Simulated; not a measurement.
# Simulated STM of Fe monolayer on V(110), started ferromagnetic, part 2 of 3

Wanted: filled- and empty-state images of Fe monolayer on V(110), started ferromagnetic.

Plane-wave DFT, PBE, built-in PAW (the session's first sound run).

So far, work function, upper face (eV): step 2 (relaxing the slab) 4.31.

## Step 3: Images and spectra

This step: plane-wave DFT, PBE, built-in PAW; Tersoff-Hamann images.

In the Tersoff-Hamann model the current follows the density of the states between the Fermi level and the bias, at the tip's place. That density is a faint tail, so the mesh is dense, empty bands are added and converged tightly, and narrow windows give the spectrum.

The input, input.yaml:

```yaml
crystal:
  lattice:
    - [4.2709249584, 0.0, 0.0]
    - [0.0, 3.02, 0.0]
    - [0.0, 0.0, 25.3659883008]
  atoms:
    - { symbol: V, position: [0.0, 0.0, 0.3350943752] }
    - { symbol: V, position: [0.5, 0.5, 0.3350943752] }
    - { symbol: V, position: [0.0, 0.5, 0.4192804299] }
    - { symbol: V, position: [0.5, 0.0, 0.4192804299] }
    - { symbol: V, position: [0.0, 0.0, 0.5008022575] }
    - { symbol: V, position: [0.5, 0.5, 0.5008022575] }
    - { symbol: V, position: [0.0, 0.5, 0.5839945127] }
    - { symbol: V, position: [0.5, 0.0, 0.5839945127] }
    - { symbol: Fe, position: [0.0, 0.0, 0.6569284559], spin: 3.0 }
    - { symbol: Fe, position: [0.5, 0.5, 0.6569284559], spin: 3.0 }
magnetization:
  spin_polarized: true
kpoints:
  mp_grid: { grid: [14, 20, 1] }
hamiltonian:
  xc: pbe
scf:
  occupations: { method: fermi_dirac, width: 0.05 }
  convergence: { dr2_threshold: 1.0e-09 }
  n_extra_bands: 22
efield:
  axis: 3
  dipole_correction: true
  ramp_position: 0.97
  ramp_width: 0.06
output:
  band_densities:
    - { e_range: [-0.3, 0] }
    - { e_range: [-1.0, 0] }
    - { e_range: [-2.0, 0] }
    - { e_range: [0, 0.3] }
    - { e_range: [0, 1.0] }
    - { e_range: [0, 2.0] }
    - { e_range: [-2.0, -1.8] }
    - { e_range: [-1.8, -1.6] }
    - { e_range: [-1.6, -1.4] }
    - { e_range: [-1.4, -1.2] }
    - { e_range: [-1.2, -1.0] }
    - { e_range: [-1.0, -0.8] }
    - { e_range: [-0.8, -0.6] }
    - { e_range: [-0.6, -0.4] }
    - { e_range: [-0.4, -0.2] }
    - { e_range: [-0.2, 0.0] }
    - { e_range: [0.0, 0.2] }
    - { e_range: [0.2, 0.4] }
    - { e_range: [0.4, 0.6] }
    - { e_range: [0.6, 0.8] }
    - { e_range: [0.8, 1.0] }
    - { e_range: [1.0, 1.2] }
    - { e_range: [1.2, 1.4] }
    - { e_range: [1.4, 1.6] }
    - { e_range: [1.6, 1.8] }
    - { e_range: [1.8, 2.0] }
  band_residual_tolerance: 0.0001
  dos: { projected: true, e_range: [-5, 4] }
  write_potential: true
  write_density: true
  volumetric_format: npy
```

Launch:

```bash
$ dft run input.yaml --threads 4 --pin off --max-ram 6144MiB --backend cpu --events-out ev --progress --plain --runs-dir out
```

Numbers of over 12 decimals in the logs are rounded to 6 here.

The log of the run:

```text
[...]
Crystal: 10 atoms, lattice volume = 327.175 Å³
Basis set: ecut = 420 eV, 6325 PW (Γ)
Bands: 90, of which v1, the nominal top of the filled ones, is band 68 counted from 1 (67 counted from 0)
Symmetry: 8 space group operations
k-points: 88 of 280
[...]
Starting moments: Σ|m| = 6 μB on 2 of 10 sites
[...]
SCF iter   1: F=—  HF=-32267.198229 eV  |F-HF|=—  |Δ(HF+E_count)|=         —  Δρ=4.47e-2 (↑3.95e-2 ↓4.47e-2)  dr2=2.28e2  dr2_m=1.63e-1  M=5.558 μB ∫|m|=6.523 μB  β_m=1.00  ethr=3.10e-3  p=0.000 e·Å  D=2.64e-6 V/Å  ΔV_dip=-0.00 eV  dr2_dipole=2.03e0  V_vac-E_F(+/−)=9.10/9.10 eV  ⟨swp⟩=8.3  Hψ=72811  notcnv=0  defer=8
[...]
SCF iter  20: F=-32256.605193 eV  HF=-32256.605193 eV  |F-HF|=6.91e-10  |Δ(HF+E_count)|=  2.47e-10  Δρ=1.90e-7 (↑1.90e-7 ↓1.35e-7)  dr2=4.22e-10  dr2_m=1.79e-11  M=3.178 μB ∫|m|=5.587 μB  ethr=1.00e-12  p=0.036 e·Å  D=2.00e-2 V/Å  ΔV_dip=-0.51 eV  dr2_dipole=7.37e-11  V_vac-E_F(+/−)=4.32/4.83 eV  ⟨swp⟩=13.8  Hψ=76414  notcnv=0
SCF 1 converged in 20 iterations: F = -32256.605193 eV  dr2 = 4.22e-10
[...]
NSCF: frozen V_eff on 42 k-points
efield: sawtooth ramp at fractional position 0.9700 (kept from the solve that this one continues, or follows in the run), width 0.0600; the density the first Hamiltonian is built on has a dipole p = 0.036 e·Å; the dipole correction subtracts the counter field D = 2.00e-2 V/Å, which shifts the + side's vacuum level by -0.51 eV against the − side's; the planar-averaged density in the ramp window peaks in size at 1.8e-5 e/Å³
SCF converged after 20 iterations
Magnetization: 3.1784 μB (69.5892 up, 66.4108 down)
Absolute magnetization: 5.5907 μB (∫|ρ↑−ρ↓|, with the PAW one-centre terms)
[...]
Per-site moments (μB) at R_I (Å): [(-0.033837, 1.078851), (-0.033837, 1.078851), (-0.023766, 1.056212), (-0.023766, 1.056212), (-0.00859356, 1.056212), (-0.00859356, 1.056212), (-0.348720, 0.985068), (-0.348720, 0.985068), (2.115030, 0.985068), (2.115030, 0.985068)]
Free energy (F): -32256.605193 eV
[...]
Internal energy: -32256.480610 eV  (E = F + TS)
E sigma→0 (E₀):  -32256.542901 eV
Entropy (-TS):   -0.124583 eV (-12.458 meV/atom)
Fermi energy:    4.149619 eV
Dipole field:    D = 0.019945 V/Å  (p = 0.036062 e·Å, saw-weighted, corrected)
Work function:   Φ+ = 4.3206 eV   Φ− = 4.8266 eV
[...]
--- Band table (eV; the first three rows and the last of 176) ---
  k-point 0 ↑: bands = [... 64 lower, 3.8842, 3.9534, 4.0469, 4.4196, 4.4432, 4.5195, 4.5793, 4.7752, ... 18 higher]
  k-point 1 ↑: bands = [... 64 lower, 3.8749, 3.9468, 3.9918, 4.3511, 4.4370, 4.4583, 4.5583, 4.7508, ... 18 higher]
  k-point 2 ↑: bands = [... 64 lower, 3.8417, 3.8824, 3.9281, 4.1951, 4.3042, 4.4208, 4.5096, 4.6581, ... 18 higher]
  k-point 87 ↓: bands = [... 64 lower, 4.4499, 4.4499, 4.7818, 4.7818, 5.3147, 5.3147, 5.5618, 5.5618, ... 18 higher]
--- Band densities, each state counted as filled ---
  window                                       electrons  max residual (eV)  cut levels
  e_range: [-0.3, 0]                 2.725000 + 2.935714             4.7e-6           0
  e_range: [-1, 0]                  9.117857 + 10.328571             4.7e-6           0
  e_range: [-2, 0]                 17.096429 + 17.232143             4.7e-6           0
  e_range: [0, 0.3]                  1.907143 + 1.800000             7.6e-6           0
  e_range: [0, 1]                    5.232143 + 5.528571             4.8e-5           0
  e_range: [0, 2]                  11.335714 + 14.107143             5.0e-5           0
  e_range: [-2, -1.8]                1.685714 + 0.828571             3.1e-6           0
  e_range: [-1.8, -1.6]              1.485714 + 0.785714             3.3e-6           0
  e_range: [-1.6, -1.4]              1.332143 + 1.632143             3.0e-6           0
  e_range: [-1.4, -1.2]              1.653571 + 1.750000             3.1e-6           0
  e_range: [-1.2, -1]                1.821429 + 1.907143             3.2e-6           0
  e_range: [-1, -0.8]                1.771429 + 2.103571             3.2e-6           0
  e_range: [-0.8, -0.6]              1.942857 + 1.810714             3.3e-6           0
  e_range: [-0.6, -0.4]              1.685714 + 2.339286             3.1e-6           0
  e_range: [-0.4, -0.2]              1.882143 + 2.364286             3.2e-6           0
  e_range: [-0.2, 0]                 1.835714 + 1.710714             4.7e-6           0
  e_range: [0, 0.2]                  1.307143 + 1.217857             7.1e-6           0
  e_range: [0.2, 0.4]                1.139286 + 1.071429             1.2e-5           0
  e_range: [0.4, 0.6]                0.875000 + 0.939286             4.7e-5           0
  e_range: [0.6, 0.8]                1.010714 + 1.135714             4.8e-5           0
  e_range: [0.8, 1]                  0.900000 + 1.164286             4.8e-5           0
  e_range: [1, 1.2]                  1.071429 + 1.407143             4.6e-5           0
  e_range: [1.2, 1.4]                1.057143 + 1.464286             4.4e-5           0
  e_range: [1.4, 1.6]                0.996429 + 1.857143             4.9e-5           0
  e_range: [1.6, 1.8]                1.267857 + 1.760714             4.0e-5           0
  e_range: [1.8, 2]                  1.710714 + 2.089286             5.0e-5           0
```

It took 7 min on 4 threads of Arm Neoverse V2, shared host; peak memory 4.9 GiB; 27 min of CPU time.

This step gave:

* energy at zero smearing: -32256.5429 eV
* total moment: 3.178 μB
* work function, upper face: 4.321 eV
* work function, lower face: 4.827 eV
* dipole along the normal: 0.03606 e·Å
* decay constant at -0.3 V: 1.126 Å⁻¹
* decay constant at -1 V: 1.151 Å⁻¹
* decay constant at -2 V: 1.179 Å⁻¹
* decay constant at +0.3 V: 1.063 Å⁻¹
* decay constant at +1 V: 1.028 Å⁻¹
* decay constant at +2 V: 0.9487 Å⁻¹
* step between the vacuum levels: -0.5059 eV

Tip height over the top atom over a1 and a2. Constant current at the density 1.100e-04 e/Å^3, sample bias +0.3 V, tip polarisation 0.4 along the up spin.

Ten even steps from '0' (2.993 Å) to '9' (3.006 Å):
```
001357899976321012367999875310
001357999976321012367999975310
002357999976321012367999975320
002367999976321012367999976320
012367999976321012367999976321
012367999976321012367999976321
012367999976321012367999976321
012367999976320002367999976321
012367999975320002357999976321
012367999975310001357999976321
012367999875310001357899976321
012367999875310001357899976321
012367999875310001357899976321
012367999975310001357999976321
012367999975320002357999976321
012367999976320002367999976321
012367999976321012367999976321
012367999976321012367999976321
012367999976321012367999976321
002367999976321012367999976320
002357999976321012367999975320
001357999976321012367999975310
001357899976321012367999875310
001357899976321012367999875310
```
Columns: a1 from 0 to 0.967; rows upwards: a2 from 0 to 0.958.

Tip height over the top atom over a1 and a2. Constant current at the density 1.012e-03 e/Å^3, sample bias +1 V, tip polarisation 0.4 along the up spin.

Values in Å, 12 rows by 16 columns, each cell a mean:
```
3.017 3.015 3.012 3.006 2.998 2.991 2.985 2.981 2.980 2.983 2.988 2.995 3.002 3.009 3.014 3.017
3.011 3.010 3.008 3.004 2.999 2.994 2.990 2.988 2.987 2.989 2.992 2.997 3.001 3.006 3.009 3.011
3.003 3.002 3.002 3.001 3.000 2.999 2.998 2.998 2.997 2.998 2.998 3.000 3.000 3.001 3.002 3.002
2.992 2.993 2.995 2.998 3.001 3.004 3.006 3.007 3.007 3.006 3.005 3.002 3.000 2.997 2.994 2.993
2.983 2.985 2.990 2.996 3.002 3.007 3.012 3.014 3.014 3.013 3.010 3.005 2.999 2.993 2.987 2.984
2.979 2.981 2.987 2.994 3.002 3.009 3.015 3.018 3.019 3.017 3.012 3.006 2.998 2.991 2.984 2.980
2.980 2.983 2.988 2.995 3.002 3.009 3.014 3.017 3.017 3.015 3.012 3.006 2.998 2.991 2.985 2.981
2.987 2.989 2.992 2.997 3.001 3.006 3.009 3.011 3.011 3.010 3.008 3.004 2.999 2.994 2.990 2.988
2.997 2.998 2.998 3.000 3.000 3.001 3.002 3.002 3.002 3.002 3.002 3.001 3.000 2.999 2.998 2.998
3.007 3.006 3.005 3.002 3.000 2.997 2.994 2.992 2.992 2.993 2.995 2.998 3.001 3.004 3.006 3.007
3.014 3.013 3.010 3.005 2.999 2.993 2.987 2.984 2.983 2.985 2.990 2.996 3.002 3.007 3.012 3.014
3.019 3.017 3.012 3.006 2.998 2.991 2.984 2.980 2.979 2.981 2.987 2.994 3.002 3.009 3.015 3.018
```
Columns: a1 from 0 to 0.967; rows upwards: a2 from 0 to 0.958.

Tip height over the top atom over a1 and a2. Constant current at the density 2.245e-03 e/Å^3, sample bias +2 V, tip polarisation 0.4 along the up spin.

Values in Å, 12 rows by 16 columns, each cell a mean:
```
3.024 3.020 3.013 3.005 2.996 2.988 2.982 2.979 2.979 2.980 2.985 2.991 3.000 3.009 3.017 3.022
3.016 3.014 3.009 3.003 2.996 2.992 2.989 2.987 2.987 2.988 2.990 2.994 2.999 3.006 3.011 3.015
3.005 3.004 3.002 2.999 2.998 2.997 2.998 2.999 2.999 2.998 2.998 2.997 2.998 3.000 3.003 3.005
2.993 2.993 2.993 2.995 2.998 3.003 3.007 3.010 3.011 3.009 3.005 3.001 2.997 2.994 2.993 2.993
2.982 2.984 2.987 2.992 3.000 3.008 3.015 3.019 3.021 3.017 3.012 3.004 2.996 2.990 2.985 2.982
2.977 2.979 2.984 2.991 3.000 3.010 3.018 3.024 3.025 3.021 3.015 3.006 2.996 2.987 2.981 2.978
2.978 2.980 2.985 2.992 3.000 3.009 3.017 3.022 3.024 3.020 3.013 3.005 2.996 2.988 2.982 2.979
2.987 2.988 2.990 2.994 2.999 3.006 3.011 3.015 3.016 3.014 3.009 3.003 2.996 2.992 2.989 2.987
2.999 2.998 2.998 2.997 2.998 3.000 3.003 3.005 3.005 3.004 3.002 2.999 2.998 2.997 2.998 2.999
3.011 3.009 3.005 3.001 2.997 2.994 2.993 2.993 2.993 2.993 2.993 2.995 2.998 3.003 3.007 3.010
3.021 3.017 3.012 3.004 2.996 2.990 2.985 2.982 2.982 2.984 2.987 2.992 3.000 3.008 3.015 3.019
3.025 3.021 3.015 3.006 2.996 2.987 2.981 2.978 2.977 2.979 2.984 2.991 3.000 3.010 3.018 3.024
```
Columns: a1 from 0 to 0.967; rows upwards: a2 from 0 to 0.958.

Tip height over the top atom over a1 and a2. Constant current at the density 1.257e-04 e/Å^3, sample bias -0.3 V, tip polarisation 0.4 along the up spin.

Values in Å, 12 rows by 16 columns, each cell a mean:
```
2.986 2.989 2.995 3.000 3.005 3.006 3.006 3.005 3.005 3.006 3.007 3.006 3.003 2.998 2.992 2.987
2.990 2.993 2.997 3.001 3.004 3.005 3.004 3.003 3.002 3.003 3.005 3.005 3.003 2.999 2.995 2.991
2.995 2.997 3.000 3.003 3.004 3.003 3.001 2.998 2.998 2.999 3.002 3.003 3.004 3.002 2.999 2.996
3.000 3.001 3.003 3.004 3.003 3.000 2.997 2.993 2.992 2.995 2.998 3.002 3.004 3.004 3.002 3.001
3.004 3.005 3.006 3.005 3.003 2.998 2.993 2.989 2.988 2.991 2.995 3.001 3.005 3.006 3.005 3.004
3.006 3.006 3.007 3.006 3.003 2.998 2.992 2.987 2.986 2.989 2.994 3.000 3.005 3.007 3.007 3.006
3.005 3.006 3.006 3.006 3.003 2.998 2.992 2.987 2.987 2.989 2.995 3.000 3.005 3.006 3.006 3.005
3.002 3.003 3.005 3.005 3.003 2.999 2.995 2.991 2.990 2.993 2.997 3.001 3.004 3.005 3.004 3.003
2.998 2.999 3.002 3.003 3.004 3.002 2.999 2.996 2.995 2.997 3.000 3.003 3.004 3.003 3.001 2.998
2.992 2.995 2.998 3.002 3.004 3.004 3.002 3.001 3.000 3.001 3.003 3.004 3.003 3.000 2.997 2.993
2.988 2.991 2.995 3.001 3.005 3.006 3.005 3.004 3.004 3.005 3.006 3.005 3.003 2.998 2.993 2.989
2.986 2.989 2.994 3.000 3.005 3.007 3.007 3.006 3.006 3.006 3.007 3.006 3.003 2.998 2.992 2.987
```
Columns: a1 from 0 to 0.967; rows upwards: a2 from 0 to 0.958.

Density over a1 and a2. Constant height 5 Å over the top atom, sample bias -0.3 V.

Values in units of 1e-6 e/Å³, 12 rows by 16 columns, each cell a mean:
```
1.8 1.8 1.8 1.8 1.8 1.8 1.8 1.8 1.8 1.8 1.8 1.8 1.8 1.8 1.8 1.8
1.8 1.8 1.8 1.8 1.8 1.8 1.8 1.8 1.8 1.8 1.8 1.8 1.8 1.8 1.8 1.8
1.8 1.8 1.8 1.8 1.8 1.8 1.8 1.8 1.8 1.8 1.8 1.8 1.8 1.8 1.8 1.8
1.8 1.8 1.8 1.8 1.8 1.8 1.8 1.8 1.8 1.8 1.8 1.8 1.8 1.8 1.8 1.8
1.8 1.8 1.8 1.8 1.8 1.8 1.8 1.8 1.8 1.8 1.8 1.8 1.8 1.8 1.8 1.8
1.8 1.8 1.8 1.8 1.8 1.8 1.8 1.8 1.8 1.8 1.8 1.8 1.8 1.8 1.8 1.8
1.8 1.8 1.8 1.8 1.8 1.8 1.8 1.8 1.8 1.8 1.8 1.8 1.8 1.8 1.8 1.8
1.8 1.8 1.8 1.8 1.8 1.8 1.8 1.8 1.8 1.8 1.8 1.8 1.8 1.8 1.8 1.8
1.8 1.8 1.8 1.8 1.8 1.8 1.8 1.8 1.8 1.8 1.8 1.8 1.8 1.8 1.8 1.8
1.8 1.8 1.8 1.8 1.8 1.8 1.8 1.8 1.8 1.8 1.8 1.8 1.8 1.8 1.8 1.8
1.8 1.8 1.8 1.8 1.8 1.8 1.8 1.8 1.8 1.8 1.8 1.8 1.8 1.8 1.8 1.8
1.8 1.8 1.8 1.8 1.8 1.8 1.8 1.8 1.8 1.8 1.8 1.8 1.8 1.8 1.8 1.8
```
Columns: a1 from 0 to 0.967; rows upwards: a2 from 0 to 0.958.

The local density of states 4 A over the top atom by energy, zero at the Fermi level; values in e/(Å³ eV):

| energy (eV) | mean over the cell | over the first top atom | over the second top atom | over Fe (atom 9) | over V (atom 7) |
| --- | --- | --- | --- | --- | --- |
| -1.90 | 2.1e-5 | 2.1e-5 | 2.1e-5 | 2.1e-5 | 2.2e-5 |
| -1.70 | 1.8e-5 | 1.8e-5 | 1.8e-5 | 1.8e-5 | 1.7e-5 |
| -1.50 | 8.6e-6 | 8.6e-6 | 8.6e-6 | 8.6e-6 | 8.6e-6 |
| -1.30 | 2.4e-5 | 2.4e-5 | 2.4e-5 | 2.4e-5 | 2.4e-5 |
| -1.10 | 1.2e-5 | 1.1e-5 | 1.1e-5 | 1.1e-5 | 1.2e-5 |
| -0.90 | 2.1e-5 | 2.0e-5 | 2.0e-5 | 2.0e-5 | 2.1e-5 |
| -0.70 | 3.6e-5 | 3.5e-5 | 3.5e-5 | 3.5e-5 | 3.7e-5 |
| -0.50 | 6.4e-5 | 6.2e-5 | 6.2e-5 | 6.2e-5 | 6.6e-5 |
| -0.30 | 5.8e-5 | 5.6e-5 | 5.6e-5 | 5.6e-5 | 6.0e-5 |
| -0.10 | 6.0e-5 | 5.9e-5 | 5.9e-5 | 5.9e-5 | 6.1e-5 |
| 0.10 | 5.0e-5 | 4.9e-5 | 4.9e-5 | 4.9e-5 | 5.0e-5 |
| 0.30 | 1.0e-4 | 1.0e-4 | 1.0e-4 | 1.0e-4 | 1.0e-4 |
| 0.50 | 2.0e-4 | 2.0e-4 | 2.0e-4 | 2.0e-4 | 2.0e-4 |
| 0.70 | 2.0e-4 | 2.0e-4 | 2.0e-4 | 2.0e-4 | 1.9e-4 |
| 0.90 | 1.4e-4 | 1.4e-4 | 1.4e-4 | 1.4e-4 | 1.3e-4 |
| 1.10 | 2.4e-4 | 2.4e-4 | 2.4e-4 | 2.4e-4 | 2.4e-4 |
| 1.30 | 3.2e-4 | 3.2e-4 | 3.2e-4 | 3.2e-4 | 3.2e-4 |
| 1.50 | 1.6e-4 | 1.7e-4 | 1.7e-4 | 1.7e-4 | 1.6e-4 |
| 1.70 | 1.7e-4 | 1.7e-4 | 1.7e-4 | 1.7e-4 | 1.7e-4 |
| 1.90 | 1.8e-4 | 1.9e-4 | 1.9e-4 | 1.9e-4 | 1.8e-4 |

Spin polarisation of the vacuum states at 4 A against energy, zero at the Fermi level:

| energy (eV) | mean over the cell | over the first top atom | over the second top atom | over Fe (atom 9) | over V (atom 7) |
| --- | --- | --- | --- | --- | --- |
| -1.90 | 0.969 | 0.969 | 0.969 | 0.969 | 0.967 |
| -1.70 | 0.949 | 0.950 | 0.950 | 0.950 | 0.944 |
| -1.50 | 0.411 | 0.436 | 0.436 | 0.436 | 0.387 |
| -1.30 | 0.590 | 0.616 | 0.616 | 0.616 | 0.565 |
| -1.10 | -0.315 | -0.280 | -0.280 | -0.280 | -0.353 |
| -0.90 | -0.766 | -0.756 | -0.756 | -0.756 | -0.780 |
| -0.70 | -0.853 | -0.842 | -0.842 | -0.842 | -0.856 |
| -0.50 | -0.876 | -0.864 | -0.864 | -0.864 | -0.885 |
| -0.30 | -0.756 | -0.737 | -0.737 | -0.737 | -0.769 |
| -0.10 | -0.618 | -0.604 | -0.604 | -0.604 | -0.624 |
| 0.10 | -0.468 | -0.454 | -0.454 | -0.454 | -0.472 |
| 0.30 | -0.331 | -0.328 | -0.328 | -0.328 | -0.330 |
| 0.50 | 0.00723 | 0.0112 | 0.0112 | 0.0112 | 0.00631 |
| 0.70 | 0.0880 | 0.0863 | 0.0863 | 0.0863 | 0.0928 |
| 0.90 | -0.0451 | -0.0506 | -0.0506 | -0.0506 | -0.0385 |
| 1.10 | 0.329 | 0.322 | 0.322 | 0.322 | 0.335 |
| 1.30 | -0.102 | -0.106 | -0.106 | -0.106 | -0.0993 |
| 1.50 | -0.163 | -0.173 | -0.173 | -0.173 | -0.156 |
| 1.70 | -0.159 | -0.170 | -0.170 | -0.170 | -0.152 |
| 1.90 | 0.185 | 0.162 | 0.162 | 0.162 | 0.205 |

States from 0 to 2 eV. The planar mean of the window's density by height over the top atom:

| height over the top atom (Å) | planar mean of the window's density (e/Å³) |
| --- | --- |
| 1.50 | 0.0300 |
| 1.75 | 0.0203 |
| 2.00 | 0.0134 |
| 2.25 | 0.00869 |
| 2.50 | 0.00559 |
| 2.75 | 0.00357 |
| 3.00 | 0.00227 |
| 3.25 | 0.00144 |
| 3.50 | 9.0e-4 |
| 3.75 | 5.6e-4 |
| 4.00 | 3.5e-4 |
| 4.25 | 2.2e-4 |
| 4.50 | 1.3e-4 |
| 4.75 | 8.3e-5 |
| 5.00 | 5.1e-5 |
| 5.25 | 3.2e-5 |
| 5.50 | 1.9e-5 |
| 5.75 | 1.2e-5 |
| 6.00 | 7.4e-6 |
| 6.25 | 4.5e-6 |
| 6.50 | 2.8e-6 |
| 6.75 | 1.7e-6 |
| 7.00 | 1.1e-6 |

Projected DOS per atom over height of the atomic layer and energy from the Fermi level. Layers: V2 V2 V2 V2 Fe2 from below.

Ten even steps from '_' (0.07 states/eV) to '@' (2.96 states/eV), each cell a mean:
```
@@@@##@@::
%%**++##--
++--::==++
++::..==++
--....--++
==..::::::
++----::--
%%++++++++
%%++**==**
####**--**
++****--##
::::--++@@
--::::--##
--==--::**
::==--==%%
..::::----
......==++
____..::==
______..::
__________
__________
__________
```
Columns: height of the atomic layer (Å) from 8.5 to 16.7 (not evenly spaced); rows upwards: energy from the Fermi level (eV) from -4.97 to 2.31.

Site moment by atom:

| atom | site moment (μB) |
| --- | --- |
| V1 | -0.03 |
| V2 | -0.03 |
| V3 | -0.02 |
| V4 | -0.02 |
| V5 | -0.01 |
| V6 | -0.01 |
| V7 | -0.35 |
| V8 | -0.35 |
| Fe9 | 2.12 |
| Fe10 | 2.12 |

Spin density in the ca plane at fractional y = 0.000, with atoms of V and Fe within 0.2 Å of it.

Ten even steps from '0' (-0.4 e/Å³) to '9' (4.2 e/Å³), each cell a mean:
```
00000000000000000000000156310000000000000000
00000000000000000000000111100000000000000000
00000000000000000000000000000000000000000000
00000000000000000000000000000000000000000000
00000000000000000000000000000000000000000000
00000000000000000000000000000000000000000000
00000000000000000000000000000000000000000000
00000000000000000000000000000000000000000000
00000000000000000000000011000000000000000000
00000000000000000000000123210000000000000000
00000000000000000000000279410000000000000000
```
Columns run along c (16.0 Å, from fractional 0.31 to 0.94 of the cell), rows up along a (4.3 Å). Atoms in or near the plane, at fractional coordinates: V at (0.34, 0.00), V at (0.42, 0.50), V at (0.50, 0.00), V at (0.58, 0.50), Fe at (0.66, 0.00).

Band density in the ca plane at fractional y = 0.000, with atoms of V and Fe within 0.2 Å of it.

Ten steps, logarithmic in the rise over the least value, from '0' (0.00 × 1e-1 Å⁻³) to '9' (7.83 × 1e-1 Å⁻³), each cell a mean:
```
46875322222346763222111589631000000000000000
33542212222224532222211245421000000000000000
23321112222222222223321122221000000000000000
22222113432222222224531112221000000000000000
23222236764332223347753111211000000000000000
23222247875332223457864211211000000000000000
22222224652222222336642112211000000000000000
22221112332222222223421112221000000000000000
23332112222223322222211123321000000000000000
34664222222225642222111367531000000000000000
47986322222357874222111599731000000000000000
```
Columns run along c (16.0 Å, from fractional 0.31 to 0.94 of the cell), rows up along a (4.3 Å). Atoms in or near the plane, at fractional coordinates: V at (0.34, 0.00), V at (0.42, 0.50), V at (0.50, 0.00), V at (0.58, 0.50), Fe at (0.66, 0.00).

(Continued in part 3 of 3.)

[Logs are printed without paths, hosts, clocks, repeated set-up lines and the standing remarks that a program may print on its own settings, such as how far it seeks lower states.]

[Hosts, paths, dates, database ids (printed as entryN), source tags and the programs' standing remarks are cut or masked in the printed files.]
